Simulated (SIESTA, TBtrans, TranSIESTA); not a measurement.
# C8 chain between two Ag chains (relaxed at zero bias, lead layers held): electron transport

How does C8 chain between two Ag chains (relaxed at zero bias, lead layers held) carry current as the voltage rises? The current runs along the third cell vector; the first and last atoms are layers of the leads.

Calculated with SIESTA 5.4.2, TranSIESTA 5.4.2 and TBtrans 5.4.2; PBE, numerical atomic orbitals (SZP), PseudoDojo norm-conserving files converted to PSML; Green functions with half-infinite leads, in the first sound run; inputs show where later runs differ.

Report form: the programs' logs are mostly left out.

**1. Starting point**

The cell holds 18 atoms: 10 Ag and 8 C. Cell: a = 9.000 Å, b = 9.000 Å, c = 36.708 Å, α = 90.0°, β = 90.0°, γ = 90.0°. Regions: left electrode layer, 3 atoms (3 Ag); scattering region, 12 atoms (4 Ag and 8 C); right electrode layer, 3 atoms (3 Ag). Vacuum lies along a and b. The structure's axis is c.

**2. Relaxing the channel**

The cell was put together by a script, and a conductance hangs on how the channel binds, so the channel relaxes first, in a cell of fixed length. The input lists the atoms that are held; the electrode layers are among them, since they must match the electrode run.

RELAX.fdf

```
SystemLabel RELAX
NumberOfAtoms 18
NumberOfSpecies 2
%block ChemicalSpeciesLabel
  1 47 Ag
  2 6 C
%endblock ChemicalSpeciesLabel
LatticeConstant 1.0 Ang
%block LatticeVectors
  9.000000 0.000000 0.000000
  0.000000 9.000000 0.000000
  0.000000 0.000000 36.708400
%endblock LatticeVectors
AtomicCoordinatesFormat Ang
%block AtomicCoordinatesAndAtomicSpecies
  4.500000 4.500000 1.330000 1
  4.500000 4.500000 3.990000 1
  4.500000 4.500000 6.650000 1
  4.500000 4.500000 9.310000 1
  4.500000 4.500000 11.970000 1
  4.500000 4.500000 13.884200 2
  4.500000 4.500000 15.114200 2
  4.500000 4.500000 16.454200 2
  4.500000 4.500000 17.684200 2
  4.500000 4.500000 19.024200 2
  4.500000 4.500000 20.254200 2
  4.500000 4.500000 21.594200 2
  4.500000 4.500000 22.824200 2
  4.500000 4.500000 24.738400 1
  4.500000 4.500000 27.398400 1
  4.500000 4.500000 30.058400 1
  4.500000 4.500000 32.718400 1
  4.500000 4.500000 35.378400 1
%endblock AtomicCoordinatesAndAtomicSpecies
XC.Functional GGA
XC.Authors PBE
PAO.BasisSize DZP
PAO.EnergyShift 0.01 Ry
PAO.SplitNorm 0.15
Mesh.Cutoff 300 Ry
ElectronicTemperature 800 K
Spin non-polarized
MaxSCFIterations 100
SCF.MustConverge false
SCF.DM.Tolerance 0.0002
SCF.H.Tolerance 0.002 eV
SCF.Mixer.Method Pulay
SCF.Mixer.Weight 0.1
SCF.Mixer.History 10
WriteMullikenPop 1
%block kgrid.MonkhorstPack
  1 0 0 0.0
  0 1 0 0.0
  0 0 3 0.0
%endblock kgrid.MonkhorstPack
MD.TypeOfRun Broyden
MD.Steps 40
MD.MaxForceTol 0.05 eV/Ang
MD.MaxDispl 0.15 Ang
Geometry.Must.Converge false
WriteForces true
WriteMDXmol true
%block Geometry.Constraints
  atom [1 -- 3]
  atom [16 -- 18]
%endblock Geometry.Constraints
```

The run is started by

```
$ OMP_NUM_THREADS=1 mpirun -n 4 siesta RELAX.fdf > relax.out
```

Elapsed: 3.1 min, on 4 MPI ranks of Arm Neoverse V2, shared host; peak memory 1.2 GiB.

Relaxation path:

```tsv
step	energy less that of the first step (eV)
1	0.0000
2	1.7749
3	-0.2589
4	-0.2996
5	-0.3623
6	-0.4469
7	-0.4728
8	-0.4794
9	-0.4769
10	-0.3306
11	-0.5177
12	-0.5174
13	-0.5254
14	-0.5259
```

The atoms that moved most (Å):

```tsv
atom	dx	dy	dz	length
Ag5	0.000	0.000	-0.175	0.175
Ag14	0.000	0.000	0.175	0.175
Ag4	0.000	0.000	-0.114	0.114
Ag15	0.000	0.000	0.114	0.114
C6	0.000	0.000	-0.097	0.097
C13	0.000	0.000	0.096	0.096
C12	0.000	0.000	0.050	0.050
C7	0.000	0.000	-0.050	0.050
```

The relaxed structure:

```cif
data_structure
_symmetry_space_group_name_H-M 'P 1'
_symmetry_Int_Tables_number 1
_cell_length_a 9.0000
_cell_length_b 9.0000
_cell_length_c 36.7084
_cell_angle_alpha 90.000
_cell_angle_beta 90.000
_cell_angle_gamma 90.000
_cell_volume 2973.38
loop_
_atom_site_label
_atom_site_type_symbol
_atom_site_fract_x
_atom_site_fract_y
_atom_site_fract_z
_atom_site_occupancy
Ag1 Ag 0.50000 0.50000 0.03623 1
Ag2 Ag 0.50000 0.50000 0.10869 1
Ag3 Ag 0.50000 0.50000 0.18116 1
Ag4 Ag 0.50000 0.50000 0.25052 1
Ag5 Ag 0.50000 0.50000 0.32132 1
C6 C 0.50000 0.50000 0.37560 1
C7 C 0.50000 0.50000 0.41037 1
C8 C 0.50000 0.50000 0.44704 1
C9 C 0.50000 0.50000 0.48180 1
C10 C 0.50000 0.50000 0.51820 1
C11 C 0.50000 0.50000 0.55296 1
C12 C 0.50000 0.50000 0.58963 1
C13 C 0.50000 0.50000 0.62440 1
Ag14 Ag 0.50000 0.50000 0.67868 1
Ag15 Ag 0.50000 0.50000 0.74948 1
Ag16 Ag 0.50000 0.50000 0.81884 1
Ag17 Ag 0.50000 0.50000 0.89131 1
Ag18 Ag 0.50000 0.50000 0.96377 1
```

Numbers from this step:

| Property | Result |
| --- | --- |
| free energy | -43445.4504 eV |
| Fermi energy | -4.626 eV |
| orbitals | 294 |
| largest force component on a free atom | 0.01818 eV/Å |
| geometry steps | 15 |

The path lists 14 of the run's 15 geometries; the energy of the last one is missing from the table. From the first geometry to the last the energy changes by -0.526 eV.

**3. Bulk run of the lead**

This step: PBE, numerical atomic orbitals (SZP), PseudoDojo norm-conserving files converted to PSML; periodic bulk run (SIESTA 5.4.2).

System of this step: principal layer of the lead. The cell holds 3 atoms: 3 Ag. Cell: a = 9.000 Å, b = 9.000 Å, c = 7.980 Å, α = 90.0°, β = 90.0°, γ = 90.0°. Vacuum lies along a and b. The structure's axis is c.

First the electrode alone: a periodic run of one principal layer, saved for the self-energies. Its Fermi level is the reference for all that follows.

ELEC.fdf

```
SystemLabel ELEC
NumberOfAtoms 3
NumberOfSpecies 2
%block ChemicalSpeciesLabel
  1 47 Ag
  2 6 C
%endblock ChemicalSpeciesLabel
LatticeConstant 1.0 Ang
%block LatticeVectors
  9.000000 0.000000 0.000000
  0.000000 9.000000 0.000000
  0.000000 0.000000 7.980000
%endblock LatticeVectors
AtomicCoordinatesFormat Ang
%block AtomicCoordinatesAndAtomicSpecies
  4.500000 4.500000 1.330000 1
  4.500000 4.500000 3.990000 1
  4.500000 4.500000 6.650000 1
%endblock AtomicCoordinatesAndAtomicSpecies
XC.Functional GGA
XC.Authors PBE
PAO.BasisSize SZP
PAO.EnergyShift 0.01 Ry
PAO.SplitNorm 0.15
Mesh.Cutoff 300 Ry
ElectronicTemperature 300 K
Spin non-polarized
MaxSCFIterations 200
SCF.MustConverge true
SCF.DM.Tolerance 0.0001
SCF.H.Tolerance 0.001 eV
SCF.Mixer.Method Pulay
SCF.Mixer.Weight 0.1
SCF.Mixer.History 10
WriteMullikenPop 1
%block kgrid.MonkhorstPack
  1 0 0 0.0
  0 1 0 0.0
  0 0 38 0.0
%endblock kgrid.MonkhorstPack
Diag.ParallelOverK true
TS.HS.Save true
TS.DE.Save true
```

The run is started by

```
$ OMP_NUM_THREADS=1 mpirun -n 4 siesta ELEC.fdf > main.lead.out
```

It took 3.2 s on 4 MPI ranks; peak memory 0.71 GiB.

Numbers from this step:

```
free energy                                    : -12643.1105 eV
Fermi energy                                   : -3.515 eV
orbitals                                       : 39
largest coupling past the next principal layer : 0 eV
```

SIESTA lists orbital radii in bohr. The longest on the lead's atoms, 6.90 bohr, is 3.65 Å, so two such orbitals overlap up to 7.30 Å; the nearest atoms of layers two apart are 10.64 Å apart. The projectors of the pseudopotentials let the Hamiltonian reach a little farther than the overlap.

The open system couples each principal layer to its neighbours alone. The stored Hamiltonian has no element past the next layer.

**4. The junction at zero bias**

This step: PBE, numerical atomic orbitals (SZP), PseudoDojo norm-conserving files converted to PSML; open system by non-equilibrium Green functions (TranSIESTA 5.4.2).

System of this step: C8 chain between two Ag chains as built, then relaxed. The cell holds 18 atoms: 10 Ag and 8 C. Its edges and angles: a = 9.000 Å, b = 9.000 Å, c = 36.708 Å, α = 90.0°, β = 90.0°, γ = 90.0°. Regions: left electrode layer, 3 atoms (3 Ag); scattering region, 12 atoms (4 Ag and 8 C); right electrode layer, 3 atoms (3 Ag). Vacuum lies along a and b. The structure's axis is c.

Now the junction itself. A periodic cycle gives a start, then the density is found from Green functions with open boundaries, summed on a complex contour that starts below the deepest valence shell.

DEV.fdf

```
SystemLabel DEV
NumberOfAtoms 18
NumberOfSpecies 2
%block ChemicalSpeciesLabel
  1 47 Ag
  2 6 C
%endblock ChemicalSpeciesLabel
LatticeConstant 1.0 Ang
%block LatticeVectors
  9.000000 0.000000 0.000000
  0.000000 9.000000 0.000000
  0.000000 0.000000 36.708400
%endblock LatticeVectors
AtomicCoordinatesFormat Ang
%block AtomicCoordinatesAndAtomicSpecies
  4.500000 4.500000 1.330000 1
  4.500000 4.500000 3.990000 1
  4.500000 4.500000 6.650000 1
  4.500000 4.500000 9.196093 1
  4.500000 4.500000 11.795089 1
  4.500000 4.500000 13.787679 2
  4.500000 4.500000 15.063971 2
  4.500000 4.500000 16.410170 2
  4.500000 4.500000 17.685995 2
  4.500000 4.500000 19.022397 2
  4.500000 4.500000 20.298243 2
  4.500000 4.500000 21.644547 2
  4.500000 4.500000 22.920640 2
  4.500000 4.500000 24.913263 1
  4.500000 4.500000 27.512296 1
  4.500000 4.500000 30.058400 1
  4.500000 4.500000 32.718400 1
  4.500000 4.500000 35.378400 1
%endblock AtomicCoordinatesAndAtomicSpecies
XC.Functional GGA
XC.Authors PBE
PAO.BasisSize SZP
PAO.EnergyShift 0.01 Ry
PAO.SplitNorm 0.15
Mesh.Cutoff 300 Ry
ElectronicTemperature 300 K
Spin non-polarized
MaxSCFIterations 200
SCF.MustConverge true
SCF.DM.Tolerance 0.002
SCF.H.Tolerance 0.03 eV
TS.SCF.DM.Tolerance 0.0001
TS.SCF.H.Tolerance 2.205e-04 Ry
SCF.Mixer.Method Pulay
SCF.Mixer.Weight 0.1
SCF.Mixer.History 10
WriteMullikenPop 1
%block kgrid.MonkhorstPack
  1 0 0 0.0
  0 1 0 0.0
  0 0 5 0.0
%endblock kgrid.MonkhorstPack
%block TS.Elecs
  Left
  Right
%endblock TS.Elecs
%block TS.Elec.Left
  HS ELEC.TSHS
  DM-init bulk
  chemical-potential Left
  semi-inf-direction -A3
  electrode-position 1
  bulk true
  Eta 0.0001 eV
  Out-of-core true
  tbt.Out-of-core false
%endblock TS.Elec.Left
%block TS.Elec.Right
  HS ELEC.TSHS
  DM-init bulk
  chemical-potential Right
  semi-inf-direction +A3
  electrode-position end -1
  bulk true
  Eta 0.0001 eV
  Out-of-core true
  tbt.Out-of-core false
%endblock TS.Elec.Right
%block TS.ChemPots
  Left
  Right
%endblock TS.ChemPots
%block TS.ChemPot.Left
  mu V/2
  contour.eq
    begin
      C-Left
      T-Left
    end
%endblock TS.ChemPot.Left
%block TS.Contour.C-Left
  part circle
  from -110.0 eV + V/2 to -10 kT + V/2
  points 40
  method g-legendre
%endblock TS.Contour.C-Left
%block TS.Contour.T-Left
  part tail
  from prev to inf
  points 10
  method g-fermi
%endblock TS.Contour.T-Left
%block TS.ChemPot.Right
  mu -V/2
  contour.eq
    begin
      C-Right
      T-Right
    end
%endblock TS.ChemPot.Right
%block TS.Contour.C-Right
  part circle
  from -110.0 eV - V/2 to -10 kT - V/2
  points 40
  method g-legendre
%endblock TS.Contour.C-Right
%block TS.Contour.T-Right
  part tail
  from prev to inf
  points 10
  method g-fermi
%endblock TS.Contour.T-Right
TS.Elecs.Neglect.Principal true
TS.Contours.Eq.Pole 2.5 eV
%block TS.Contours.nEq
  neq
%endblock TS.Contours.nEq
%block TS.Contour.nEq.neq
  part line
  from -|V|/2 - 5 kT to |V|/2 + 5 kT
  delta 0.02 eV
  method mid-rule
%endblock TS.Contour.nEq.neq
SaveElectrostaticPotential true
DM.UseSaveDM true
SolutionMethod transiesta
TS.Voltage 0 eV
TS.SCF.dQ.Converge false
TS.Contours.nEq.Eta 0.005 eV
```

The run is started by

```
$ OMP_NUM_THREADS=1 mpirun -n 4 siesta DEV.fdf > main.scf0.out
```

Run time: 32 s. Hardware: 4 MPI ranks; peak memory 1.1 GiB.

This step gave:

```yaml
orbitals: 202
excess_charge_of_the_open_region: 0.23 e
```

The open region is not held to a fixed charge; it ends 0.23 electron over neutrality, which is much: levels can be shifted. The largest force on an atom between the electrode layers and over 3 Å from them is 2.3 eV/Å.

**5. T(E) at 0 V**

This step: PBE, numerical atomic orbitals (SZP), PseudoDojo norm-conserving files converted to PSML; open system by non-equilibrium Green functions (TBtrans 5.4.2).

With the Hamiltonian fixed, the transmission follows on an energy grid along the real axis; no further self-consistency is needed.

TBT.fdf

```
TS.Voltage 0 eV
%block TBT.k
  1 0 0 0.0
  0 1 0 0.0
  0 0 1 0.0
%endblock TBT.k
%block TBT.Contour.line
  from -2.0125 eV to 2.0125 eV
  delta 0.025 eV
  method mid-rule
%endblock TBT.Contour.line
TBT.T.Bulk true
TBT.DOS.Gf true
TBT.T.Eig 3
TBT.Elecs.Eta 0.0001 eV
TBT.DOS.A true
TBT.Current.Orb true
%include DEV.fdf
```

The run is started by

```
$ OMP_NUM_THREADS=1 mpirun -n 4 tbtrans TBT.fdf > main.tbt0.out
```

Elapsed: 0.97 s, on 4 MPI ranks; peak memory 0.19 GiB.

Numbers from this step:

```
transmission at the Fermi level : 1.63e-7
open channels of the lead       : 0.9996
conductance                     : 1.64e-7 G₀
thermopower                     : 14.51 μV/K
```

One spin; set to 0 where a lead has no channel. Table of transmission by energy, zero at the Fermi level:

```tsv
energy (eV)	transmission
-2.000	0.163
-1.900	0.187
-1.800	0.260
-1.700	0.450
-1.600	0.983
-1.500	1.93
-1.475	2.00
-1.400	1.64
-1.300	1.22
-1.200	1.81
-1.100	2.8e-6
-1.000	0
-0.900	5.7e-5
-0.800	2.5e-6
-0.700	3.8e-7
-0.600	2.2e-7
-0.500	1.9e-7
-0.400	2.0e-7
-0.300	2.2e-7
-0.200	2.2e-7
-0.100	1.9e-7
0.000	1.6e-7
0.100	1.3e-7
0.200	1.1e-7
0.300	8.9e-8
0.400	7.5e-8
0.500	6.5e-8
0.600	5.9e-8
0.700	5.4e-8
0.800	5.1e-8
0.900	4.8e-8
1.000	4.7e-8
1.100	4.7e-8
1.200	4.7e-8
1.300	4.8e-8
1.400	4.9e-8
1.500	5.1e-8
1.600	5.3e-8
1.700	5.6e-8
1.800	5.9e-8
1.900	6.3e-8
2.000	6.8e-8
```

Mulliken DOS an atom, one spin over height of the atomic layer and energy from the Fermi level.

log10 of the mean of each cell in states/eV; the least values stand at a floor. Values, 12 rows by 12 columns:
```
-1.0 -1.2 -1.9 -3.1 -3.9 -4.8 -4.8 -3.9 -3.1 -1.9 -1.2 -1.0
-1.0 -1.2 -1.9 -3.1 -4.0 -4.8 -4.8 -4.0 -3.1 -1.9 -1.2 -1.0
-1.0 -1.1 -1.9 -3.1 -4.0 -4.8 -4.8 -4.0 -3.1 -1.9 -1.1 -1.0
-1.0 -1.1 -1.8 -3.1 -3.9 -4.8 -4.8 -3.9 -3.1 -1.8 -1.1 -1.0
-0.8 -1.0 -1.7 -3.0 -3.9 -4.8 -4.8 -3.9 -3.0 -1.7 -1.0 -0.8
-0.5 -0.8 -1.6 -2.8 -3.7 -4.4 -4.4 -3.7 -2.9 -1.6 -0.8 -0.5
-0.2 -0.8 -1.4 -2.4 -2.4 -2.5 -2.5 -2.4 -2.4 -1.4 -0.8 -0.2
-0.2 -0.9 -1.5 -2.7 -3.6 -4.6 -4.6 -3.6 -2.7 -1.5 -0.9 -0.2
-0.2  0.4 -0.4 -1.6 -2.5 -3.6 -3.6 -2.5 -1.6 -0.4  0.4 -0.2
 0.0 -0.3 -0.7 -0.7 -1.5 -0.9 -0.9 -1.5 -0.7 -0.7 -0.3  0.0
 0.2 -0.3 -0.3 -0.2 -1.3 -0.4 -0.4 -1.3 -0.2 -0.3 -0.3  0.2
 0.3 -0.6 -0.8 -0.9 -1.6 -1.1 -1.1 -1.6 -0.9 -0.8 -0.6  0.3
```
Columns: height of the atomic layer (Å) from 9.20 to 27.5 (not evenly spaced); rows upwards: energy from the Fermi level (eV) from -2 to 2.

One spin. Table of open channels of the lead by energy, zero at the Fermi level:

energy (eV), open channels of the lead and a bar:
```
   -2.000       3.00 ##################
   -1.900       3.00 ##################
   -1.800       4.98 ##############################
   -1.700       4.99 ##############################
   -1.600       3.00 ##################
   -1.500       3.00 ##################
   -1.400       3.00 ##################
   -1.300       3.00 ##################
   -1.200       2.99 ##################
   -1.100       1.00 ######
   -1.000       0.00 
   -0.900       1.00 ######
   -0.800       1.00 ######
   -0.700       1.00 ######
   -0.600       1.00 ######
   -0.500       1.00 ######
   -0.400       1.00 ######
   -0.300       1.00 ######
   -0.200       1.00 ######
   -0.100       1.00 ######
    0.000       1.00 ######
    0.100       1.00 ######
    0.200       1.00 ######
    0.300       1.00 ######
    0.400       1.00 ######
    0.500       1.00 ######
    0.600       1.00 ######
    0.700       1.00 ######
    0.800       1.00 ######
    0.900       1.00 ######
    1.000       1.00 ######
    1.100       1.00 ######
    1.200       1.00 ######
    1.300       1.00 ######
    1.400       1.00 ######
    1.500       1.00 ######
    1.600       1.00 ######
    1.700       1.00 ######
    1.800       1.00 ######
    1.900       1.00 ######
    2.000       1.00 ######
```

Table of eigenchannel transmission by energy, zero at the Fermi level:

```tsv
energy (eV)	channel 1	channel 2	channel 3
-2.000	0.0813	0.0813	3.7e-7
-1.800	0.130	0.130	4.9e-7
-1.600	0.491	0.491	7.9e-7
-1.400	0.819	0.819	1.6e-6
-1.200	0.904	0.904	3.2e-6
-1.000	1.2e-9	1.2e-9	6.1e-12
-0.800	2.5e-6	3.9e-11	3.9e-11
-0.600	2.2e-7	7.0e-12	7.0e-12
-0.400	2.0e-7	3.4e-12	3.4e-12
-0.200	2.2e-7	5.8e-12	5.8e-12
0.000	1.6e-7	1.7e-11	1.7e-11
0.200	1.1e-7	4.2e-13	4.2e-13
0.400	7.5e-8	8.7e-14	8.7e-14
0.600	5.9e-8	3.4e-14	3.4e-14
0.800	5.1e-8	1.9e-14	1.9e-14
1.000	4.7e-8	1.5e-14	1.5e-14
1.200	4.7e-8	1.5e-14	1.5e-14
1.400	4.9e-8	2.0e-14	2.0e-14
1.600	5.3e-8	3.6e-14	3.6e-14
1.800	5.9e-8	9.2e-14	9.2e-14
2.000	6.8e-8	4.3e-13	4.3e-13
```

The conductance is 1.6e-7 G0. At the Fermi level one eigenchannel carries it, with T = 1.6e-7. The thermopower is positive, since T(E) falls through the Fermi level. By hand: With G0 = 2e²/h = 77.48 µS, G = 1.6e-7 × 77.48 µS = 1.3e-5 µS, a resistance of 78.9 GΩ. Mott's formula S = −(π²k²T/3e) d ln T/dE has the factor 7.33 µV/K × eV at 300 K; T(−0.05 eV) = 1.84e-7 and T(+0.05 eV) = 1.47e-7 give a slope of -2.24 per eV and S ≈ 16.4 µV/K, against 14.5 from the full integral.

**6. Self-consistent junction under bias, case first run, bias 0.3 V**

This step: PBE, numerical atomic orbitals (SZP), PseudoDojo norm-conserving files converted to PSML; open system by non-equilibrium Green functions (TranSIESTA 5.4.2).

The lower lead's level is set to +0.15 eV and the upper one's to -0.15 eV. The run starts from the density of the voltage before, since a large jump in bias often fails to converge.

DEV.fdf: that of step 4 with these lines changed.

```diff
@@ -42,3 +42,3 @@
 Spin non-polarized
-MaxSCFIterations 200
+MaxSCFIterations 120
 SCF.MustConverge true
@@ -47,6 +47,6 @@
 TS.SCF.DM.Tolerance 0.0001
-TS.SCF.H.Tolerance 2.205e-04 Ry
+TS.SCF.H.Tolerance 3.675e-04 Ry
 SCF.Mixer.Method Pulay
 SCF.Mixer.Weight 0.1
-SCF.Mixer.History 10
+SCF.Mixer.History 4
 WriteMullikenPop 1
@@ -141,3 +141,3 @@
 SolutionMethod transiesta
-TS.Voltage 0 eV
+TS.Voltage 0.3 eV
 TS.SCF.dQ.Converge false
```

The run is started by

```
$ OMP_NUM_THREADS=1 mpirun -n 4 siesta DEV.fdf > main.scf0.3.out
```

It took 12 s on 4 MPI ranks; peak memory 1.1 GiB.

Numbers from this step:

```
excess charge of the open region : 0.229 e
```

Electrostatic, mean over the points within 1.5 Å of the atoms' projections. The potential energy less that at 0 V, bias 0.3 V by z:

```tsv
z (Å)	potential energy less that at 0 V, bias 0.3 V (eV)
0	0.150
2	0.145
4	0.140
6	0.136
8	0.136
10	0.175
12	0.0650
14	-0.00773
16	-0.00951
18	-0.0152
20	-0.0223
22	-0.0390
24	-0.0738
26	-0.146
28	-0.164
30	-0.140
32	-0.140
34	-0.144
36	-0.149
```

The open region is not held to a fixed charge; it ends 0.23 electron over neutrality, which is much: levels can be shifted.

**7. Transmission and current under bias, case first run, bias 0.3 V**

This step: PBE, numerical atomic orbitals (SZP), PseudoDojo norm-conserving files converted to PSML; open system by non-equilibrium Green functions (TBtrans 5.4.2).

The transmission is formed anew from the Hamiltonian under bias, and the current is its integral weighted by the difference of the leads' Fermi functions.

TBT.fdf: that of step 5 with these lines changed.

```diff
@@ -1,2 +1,2 @@
-TS.Voltage 0 eV
+TS.Voltage 0.3 eV
 %block TBT.k
```

The run is started by

```
$ OMP_NUM_THREADS=1 mpirun -n 4 tbtrans TBT.fdf > main.tbt0.3.out
```

Wall time 0.99 s (4 MPI ranks); peak memory 0.19 GiB.

This step gave:

| Item | Value |
| --- | --- |
| transmission at the Fermi level | 1.52e-7 |
| current | 3.51e-12 A, both spins |

One spin; bias 0.3 V; set to 0 where a lead has no channel. The transmission by energy, zero at the mean Fermi level:

```tsv
energy (eV)	transmission
-2.000	0.170
-1.900	0.200
-1.800	0.284
-1.700	0.503
-1.600	1.09
-1.500	1.91
-1.475	1.93
-1.400	1.66
-1.300	0.00402
-1.200	1.1e-4
-1.100	0
-1.000	1.9e-5
-0.900	2.8e-6
-0.800	0
-0.700	5.0e-7
-0.600	2.2e-7
-0.500	1.8e-7
-0.400	1.8e-7
-0.300	1.8e-7
-0.200	1.8e-7
-0.100	1.7e-7
0.000	1.5e-7
0.100	1.3e-7
0.200	1.1e-7
0.300	9.0e-8
0.400	7.7e-8
0.500	6.7e-8
0.600	6.0e-8
0.700	5.5e-8
0.800	5.2e-8
0.900	4.9e-8
1.000	4.8e-8
1.100	4.7e-8
1.200	4.8e-8
1.300	4.8e-8
1.400	4.9e-8
1.500	5.1e-8
1.600	5.4e-8
1.700	5.6e-8
1.800	6.0e-8
1.900	6.4e-8
2.000	6.9e-8
```

The current is 3.51 pA for both spins, so I/V is 1.5e-7 G0. TBtrans prints one spin, half of that. By hand: Landauer's sum over the window from -0.15 to 0.15 eV: T at five even points is 1.8e-7, 1.7e-7, 1.5e-7, 1.3e-7, 1.2e-7, Simpson's rule gives a mean of 1.5e-7, and I ≈ 77.48 µS × 1.5e-7 × 0.3 V = 3.56 pA, with sharp Fermi edges.

[end of part 1 of 3]

[Logs are printed without paths, hosts, clocks, repeated set-up lines and the standing remarks that a program may print on its own settings, such as how far it seeks lower states.]

[Hosts, paths, dates, database ids (printed as entryN), source tags and the programs' standing remarks are cut or masked in the printed files.]
